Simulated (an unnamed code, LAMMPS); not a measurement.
# Liquid acetonitrile at 298 K (114 atoms) in motion, part 2 of 4

How do the atoms of liquid acetonitrile at 298 K (114 atoms) move, and what local order do they keep?

unnamed code; Kohn-Sham DFT, PBE+D4, PAW (set soft_2), plane waves.

The cell: 38 C, 19 N and 57 H. The network of contacts between molecules at the start is that of the classical potential that made the cell. The density was typed from a rule of thumb and may lie off the real one at this temperature. The Brillouin zone is sampled at Γ only, in a cell whose shortest periodic width is 12 Å.

So far. Step 3 (Single point at the start): Neighbours are counted within 1.34 Å (H-C), 1.85 Å (C-C), 1.62 Å (C-N).

## Step 4: Dynamics at 298 K

A Langevin thermostat couples each atom to a heat bath, at the price of damped dynamics. The time step is 0.5 fs, short enough for the stretching of bonds to hydrogen.

Input file input.yaml:

```yaml
crystal:
  lattice:
    - [11.83169, 0.0, 0.0]
    - [0.0, 11.83169, 0.0]
    - [0.0, 0.0, 11.83169]
  atoms:
    [... the 114 atom lines of step 3 ...]
kpoints:
  mp_grid: { grid: [1, 1, 1] }
hamiltonian:
  xc: pbe
  dispersion: d4
scf:
  occupations: { method: fixed }
output:
  forces: true
md:
  timestep: 0.5
  n_steps: 400
  ensemble: nvt_langevin
  temperature: 298
  initial_velocities: maxwell_boltzmann
  seed: 9650
```

Launch:

```console
> dft run input.yaml --threads 4 --pin off --max-ram 8192MiB --backend cpu --events-out ev --progress --plain --runs-dir out
```

Numbers of over 12 decimals in the logs are rounded to 6 here.

Output:

```text
Warning: md: disabling space-group detection — thermal motion breaks the input geometry's symmetry, so no spatial operation reduces the k-mesh or symmetrises the density; time reversal is kept, so that k and −k are solved as one point where they differ and the mesh holds both, and exact exchange and, on two spinor components, a DFT+U term hold to it where the run has them: [...]
[...]
Crystal: 114 atoms, lattice volume = 1656.305 Å³
Basis set: ecut = 420 eV, 32423 PW (Γ), exchange–correlation on 160×160×160 points (8 copies of the dense FFT grid, shifted against one another)
Bands: 266, of which v1, the nominal top of the filled ones, is band 152 counted from 1 (151 counted from 0)
Symmetry: 1 space group operations
k-points: 1
[...]
SCF iter   1: F=—  HF=-17736.631607 eV  |F-HF|=—  |Δ(HF+E_count)|=         —  Δρ=3.39e-3  dr2=2.64e-1  ethr=1.77e-3  ⟨swp⟩=5.0  Hψ=819  notcnv=0  defer=109
[...]
SCF iter  11: F=-17736.689099 eV  HF=-17736.689099 eV  |F-HF|=5.76e-8  |Δ(HF+E_count)|=   2.12e-9  Δρ=1.84e-6  dr2=7.07e-8  ethr=3.29e-11  ⟨swp⟩=4.0  Hψ=654  notcnv=0
SCF 1 converged in 11 iterations: F = -17736.689099 eV  dr2 = 7.07e-8
[...]
md step     0: t =     0.00 fs  T =   295.4 K  F+E_penalty+E_count = -17736.68909920 eV  E_kin = 4.352701 eV  (11 SCF iters)
[... from here on, the SCF cycles and remarks between the steps are left out ...]
md step     1: t =     0.50 fs  T =   300.2 K  F+E_penalty+E_count = -17736.74593750 eV  E_kin = 4.423277 eV  (9 SCF iters, 3 dispersion substeps)
md step     2: t =     1.00 fs  T =   316.8 K  F+E_penalty+E_count = -17736.91077349 eV  E_kin = 4.668350 eV  (9 SCF iters, 3 dispersion substeps)
md step     3: t =     1.50 fs  T =   332.6 K  F+E_penalty+E_count = -17737.09640386 eV  E_kin = 4.900533 eV  (9 SCF iters, 3 dispersion substeps)
md step     4: t =     2.00 fs  T =   341.2 K  F+E_penalty+E_count = -17737.23445330 eV  E_kin = 5.028247 eV  (9 SCF iters, 3 dispersion substeps)
md step     5: t =     2.50 fs  T =   348.5 K  F+E_penalty+E_count = -17737.29534153 eV  E_kin = 5.135940 eV  (6 SCF iters, 3 dispersion substeps)
md step     6: t =     3.00 fs  T =   345.9 K  F+E_penalty+E_count = -17737.27442498 eV  E_kin = 5.097314 eV  (6 SCF iters, 3 dispersion substeps)
md step     7: t =     3.50 fs  T =   342.6 K  F+E_penalty+E_count = -17737.19277806 eV  E_kin = 5.048922 eV  (6 SCF iters, 3 dispersion substeps)
md step     8: t =     4.00 fs  T =   332.5 K  F+E_penalty+E_count = -17737.06423520 eV  E_kin = 4.899632 eV  (6 SCF iters, 3 dispersion substeps)
md step     9: t =     4.50 fs  T =   320.3 K  F+E_penalty+E_count = -17736.89317548 eV  E_kin = 4.719244 eV  (6 SCF iters, 3 dispersion substeps)
md step    10: t =     5.00 fs  T =   300.1 K  F+E_penalty+E_count = -17736.69629628 eV  E_kin = 4.421732 eV  (9 SCF iters, 3 dispersion substeps)
md step    11: t =     5.50 fs  T =   290.1 K  F+E_penalty+E_count = -17736.49979642 eV  E_kin = 4.274117 eV  (6 SCF iters, 3 dispersion substeps)
md step    12: t =     6.00 fs  T =   280.1 K  F+E_penalty+E_count = -17736.32748420 eV  E_kin = 4.127844 eV  (6 SCF iters, 3 dispersion substeps)
md step    13: t =     6.50 fs  T =   274.2 K  F+E_penalty+E_count = -17736.20765614 eV  E_kin = 4.040120 eV  (5 SCF iters, 3 dispersion substeps)
md step    14: t =     7.00 fs  T =   269.2 K  F+E_penalty+E_count = -17736.16922552 eV  E_kin = 3.966740 eV  (6 SCF iters, 3 dispersion substeps)
md step    15: t =     7.50 fs  T =   277.3 K  F+E_penalty+E_count = -17736.23203514 eV  E_kin = 4.086274 eV  (6 SCF iters, 3 dispersion substeps)
md step    16: t =     8.00 fs  T =   291.7 K  F+E_penalty+E_count = -17736.38391981 eV  E_kin = 4.298956 eV  (6 SCF iters, 3 dispersion substeps)
md step    17: t =     8.50 fs  T =   300.9 K  F+E_penalty+E_count = -17736.58312257 eV  E_kin = 4.434243 eV  (6 SCF iters, 3 dispersion substeps)
md step    18: t =     9.00 fs  T =   312.8 K  F+E_penalty+E_count = -17736.76695620 eV  E_kin = 4.608599 eV  (6 SCF iters, 3 dispersion substeps)
md step    19: t =     9.50 fs  T =   313.9 K  F+E_penalty+E_count = -17736.88144089 eV  E_kin = 4.625572 eV  (6 SCF iters, 3 dispersion substeps)
md step    20: t =    10.00 fs  T =   311.6 K  F+E_penalty+E_count = -17736.90024041 eV  E_kin = 4.591038 eV  (9 SCF iters, 3 dispersion substeps)
md step    21: t =    10.50 fs  T =   309.5 K  F+E_penalty+E_count = -17736.83178835 eV  E_kin = 4.561235 eV  (6 SCF iters, 3 dispersion substeps)
md step    22: t =    11.00 fs  T =   305.1 K  F+E_penalty+E_count = -17736.73872765 eV  E_kin = 4.496279 eV  (6 SCF iters, 3 dispersion substeps)
md step    23: t =    11.50 fs  T =   306.2 K  F+E_penalty+E_count = -17736.70360947 eV  E_kin = 4.511862 eV  (6 SCF iters, 3 dispersion substeps)
md step    24: t =    12.00 fs  T =   313.1 K  F+E_penalty+E_count = -17736.76711449 eV  E_kin = 4.613760 eV  (6 SCF iters, 3 dispersion substeps)
[...]
md step   393: t =   196.50 fs  T =   319.6 K  F+E_penalty+E_count = -17737.31608168 eV  E_kin = 4.709051 eV  (6 SCF iters, 3 dispersion substeps)
md step   394: t =   197.00 fs  T =   311.4 K  F+E_penalty+E_count = -17737.19717829 eV  E_kin = 4.588456 eV  (6 SCF iters, 3 dispersion substeps)
md step   395: t =   197.50 fs  T =   304.4 K  F+E_penalty+E_count = -17737.07530569 eV  E_kin = 4.485676 eV  (6 SCF iters, 3 dispersion substeps)
md step   396: t =   198.00 fs  T =   297.2 K  F+E_penalty+E_count = -17736.97527040 eV  E_kin = 4.379778 eV  (5 SCF iters, 3 dispersion substeps)
md step   397: t =   198.50 fs  T =   292.0 K  F+E_penalty+E_count = -17736.90937853 eV  E_kin = 4.303074 eV  (6 SCF iters, 3 dispersion substeps)
md step   398: t =   199.00 fs  T =   291.0 K  F+E_penalty+E_count = -17736.89359405 eV  E_kin = 4.287884 eV  (6 SCF iters, 3 dispersion substeps)
md step   399: t =   199.50 fs  T =   297.6 K  F+E_penalty+E_count = -17736.92886140 eV  E_kin = 4.385620 eV  (6 SCF iters, 3 dispersion substeps)
md step   400: t =   200.00 fs  T =   302.3 K  F+E_penalty+E_count = -17736.98765061 eV  E_kin = 4.454795 eV  (9 SCF iters, 3 dispersion substeps)
SCF converged after 9 iterations
Free energy (F): -17736.987651 eV
[...]
Internal energy: -17736.987651 eV  (E = F + TS)
E sigma→0 (E₀):  -17736.987651 eV
Fermi energy:    -3.586482 eV
[...]
--- Forces (eV/Å), atoms counted from 1 ---
  atom   1  C     -0.13508462    -1.12454849     1.26706974
  atom   2  C      0.07016154     0.44278883     0.08129405
  atom   3  N     -0.72578778     0.19653762    -0.12821571
  atom   4  H     -0.22497532    -0.08233775    -0.58998934
  atom   5  H      0.60371541    -0.02867618    -0.17829844
  atom   6  H      0.28282134     0.51042231    -0.67927027
  atom   7  C      2.55808725     0.38436940     0.15604179
  atom   8  C     -0.17827754     0.87730510     1.24125786
  atom   9  N      0.10393349    -1.05896126    -1.65840282
  atom  10  H     -1.17794313    -0.47602264    -0.38858785
  atom  11  H     -0.84969762    -0.32151019     0.95048234
  atom  12  H     -0.43655637     0.54429506    -0.17670129
  atom  13  C      1.41328719    -2.68857445    -0.89053080
  atom  14  C      0.16840019     1.22107792     0.38349625
[...]
atom 113  H      0.53601930    -0.03532016    -0.46415057
  atom 114  H      0.31905280    -1.19668147    -0.74210297
  max |Σ_I F_I| component: 1.51e-4 eV/Å
--- MD trajectory: 400 steps, t = 0.0 → 200.0 fs ---
  final state: T = 302.3 K   F+E_penalty+E_count = -17736.98765061 eV   E_kin = 4.454795 eV
```

Run time: 28 min. Hardware: 4 threads of Intel Xeon 6975P-C (Granite Rapids), shared host; peak memory 1.6 GiB.

The program notes that it switched symmetry off.

The trajectory, sampled:

```
time (fs)  T (K)  potential (meV/atom)
      0.0    295                   0.0
     13.5    345                  -4.1
     26.5    348                  -1.9
     40.0    282                   7.4
     53.5    298                   2.3
     66.5    335                  -1.6
     80.0    333                  -0.1
     93.5    342                   0.2
    106.5    303                   1.5
    120.0    284                  -1.4
    133.5    302                  -2.9
    146.5    308                  -7.1
    160.0    314                  -7.5
    173.5    327                  -5.8
    186.5    287                  -1.2
    200.0    302                  -2.6
```

Mean square displacement from the first frame to the last: C 0.29 Å², N 0.41 Å², H 1.9 Å².

Mean square displacement against time lag:

```
time lag (fs)   C (Å²)  H (Å²)   N (Å²)
          0.5   1.6e-5  2.1e-4   1.3e-5
          4.5  0.00115  0.0136   9.8e-4
          8.5  0.00352  0.0333  0.00313
         12.5  0.00664  0.0548  0.00622
         21.0   0.0149  0.0929   0.0157
         25.0   0.0191   0.117   0.0212
         29.5   0.0244   0.154   0.0280
         33.5   0.0297   0.191   0.0349
         37.5   0.0356   0.234   0.0424
         41.5   0.0415   0.272   0.0502
         46.0   0.0482   0.317   0.0596
         54.0   0.0597   0.406   0.0769
         58.5   0.0658   0.458   0.0867
         62.5   0.0714   0.501   0.0955
         66.5   0.0772   0.542    0.105
         70.5   0.0834   0.591    0.114
         75.0   0.0909   0.650    0.125
         79.0   0.0981   0.708    0.135
         87.5    0.114   0.823    0.157
         91.5    0.122   0.870    0.167
         95.5    0.130   0.918    0.178
        100.0    0.139   0.976    0.190
```

The drift taken off is the plain mean over atoms, not the centre of mass, so with hydrogen in the cell the heavy atoms' values at short lags are too large.

Over the second half of 200 fs the temperature averages 307 K with swings of 16 K r.m.s. From first frame to last H has the largest mean square displacement, 1.9 Å² at the end; the farthest move is 2.73 Å. The run spans 0.20 ps, too short for its means to be equilibrium values.

## Step 5: Distances and neighbours late in the run

The g(r) is a mean over the second half; what follows it is taken at the last frame.

Bonds before and after, by the cutoffs listed below:

```
pair  bonds before  bonds after  mean before (Å)  mean after (Å)  spread before (Å)  spread after (Å)
 H-C            57           57            1.087           1.103              0.032             0.028
 C-C            19           19            1.454           1.450              0.024             0.026
 C-N            19           19            1.165           1.160              0.019             0.015
```

Density 0.782 g/cm³, 14.53 Å³ an atom.

Mean of 14 frames. Pair distribution functions g(r), in bins of 0.2 Å:

```
r (Å)  total   H-H   H-C   H-N   C-C    C-N   N-N
 1.00   2.34  0.00  7.00  0.00  0.00   0.00  0.00
 1.20   3.84  0.00  7.25  0.00  0.00  12.74  0.00
 1.40   0.88  0.00  0.00  0.00  7.89   0.00  0.00
 1.60   0.17  0.54  0.00  0.00  0.34   0.00  0.00
 1.80   1.60  6.38  0.00  0.00  0.00   0.00  0.00
 2.00   0.82  0.37  2.11  0.12  0.00   0.00  0.00
 2.20   0.76  0.13  1.84  0.71  0.00   0.00  0.00
 2.40   0.26  0.18  0.03  1.23  0.00   0.00  0.00
 2.60   0.53  0.33  0.07  0.85  0.00   2.55  0.00
 2.80   0.39  0.46  0.25  1.09  0.00   0.04  0.00
 3.00   0.67  0.42  0.54  2.12  0.00   0.23  0.06
 3.20   1.09  0.61  0.68  3.21  0.07   1.50  0.05
 3.40   0.86  0.67  0.89  1.12  0.26   1.62  0.11
 3.60   0.91  0.79  0.86  0.76  0.71   1.69  1.04
 3.80   0.98  0.79  0.93  1.10  1.14   1.16  1.21
 4.00   1.12  0.97  1.05  1.34  1.43   1.06  1.12
 4.20   1.09  1.06  1.16  0.96  1.37   0.94  0.74
 4.40   1.17  1.10  1.23  0.97  1.68   0.87  1.21
 4.60   1.11  1.12  1.18  0.79  1.36   0.91  1.82
 4.80   1.09  1.15  1.21  0.74  1.18   0.89  1.52
 5.00   1.14  1.16  1.27  0.82  1.40   0.80  1.58
 5.20   1.10  1.21  1.16  0.68  1.50   0.85  1.17
 5.40   1.04  1.19  1.04  0.77  1.27   0.86  1.06
 5.60   1.06  1.16  1.01  0.87  1.23   1.04  0.97
 5.80   0.98  1.01  1.00  0.92  0.90   0.90  1.49
```

Bonds by pair of elements; cutoffs follow the first minimum of g(r), held within bounds set by covalent radii, and pairs that aren't listed don't count as bonded:

```
pair A-B  cutoff (Å)  bonds  mean length (Å)  spread (Å)  shortest (Å)  B about A  A about B
     H-C        1.34     57             1.10       0.028          1.04          1        1.5
     C-C        1.85     19             1.45       0.026          1.40          1          1
     C-N        1.62     19             1.16       0.015          1.14        0.5          1
```

How many atoms have how many bonded neighbours:

```
element  mean   1   2   4
      C     3   0  19  19
      H     1  57   0   0
      N     1  19   0   0
```

Bond angles, per cent of each kind in bins of 5°:

```
angle (°)  H-C-H  C-C-H  C-C-N
  100–105   24.6   15.8    0.0
  105–110   36.8   38.6    0.0
  110–115   26.3   26.3    0.0
  115–120   10.5   19.3    0.0
  120–125    1.8    0.0    0.0
  125–130    0.0    0.0    0.0
  130–135    0.0    0.0    0.0
  135–140    0.0    0.0    0.0
  140–145    0.0    0.0    0.0
  145–150    0.0    0.0    0.0
  150–155    0.0    0.0    0.0
  155–160    0.0    0.0    0.0
  160–165    0.0    0.0    0.0
  165–170    0.0    0.0   26.3
  170–175    0.0    0.0   57.9
  175–180    0.0    0.0   15.8
```

Bond angles (no mean is given where the spread exceeds 20°):

```
angle  count  mean (°)  spread (°)
H-C-H     57       109         4.7
C-C-H     57       110         4.9
C-C-N     19       172         3.3
```

Bond length by coordination (bonds to H left out):

```
element  coordination  atoms  mean bond length (Å)
      C             2     19                  1.30
      C             4     19                  1.45
```

First main peaks of g(r), for some of the pairs, lie near 1.8 Å (H-H), 1.1 Å (H-C), 1.4 Å (C-C) and 1.2 Å (C-N). By these cutoffs 50 % of C atoms have 2 and as many 4, all H atoms have 1 and all N atoms have 1 bonded neighbour. The H-C-H angle averages 109° with a spread of 5°.

(Part 2 of 4 ends here.)

[Logs are printed without paths, hosts, clocks, repeated set-up lines and the standing remarks that a program may print on its own settings, such as how far it seeks lower states.]

[Hosts, paths, dates, database ids (printed as entryN), source tags and the programs' standing remarks are cut or masked in the printed files.]
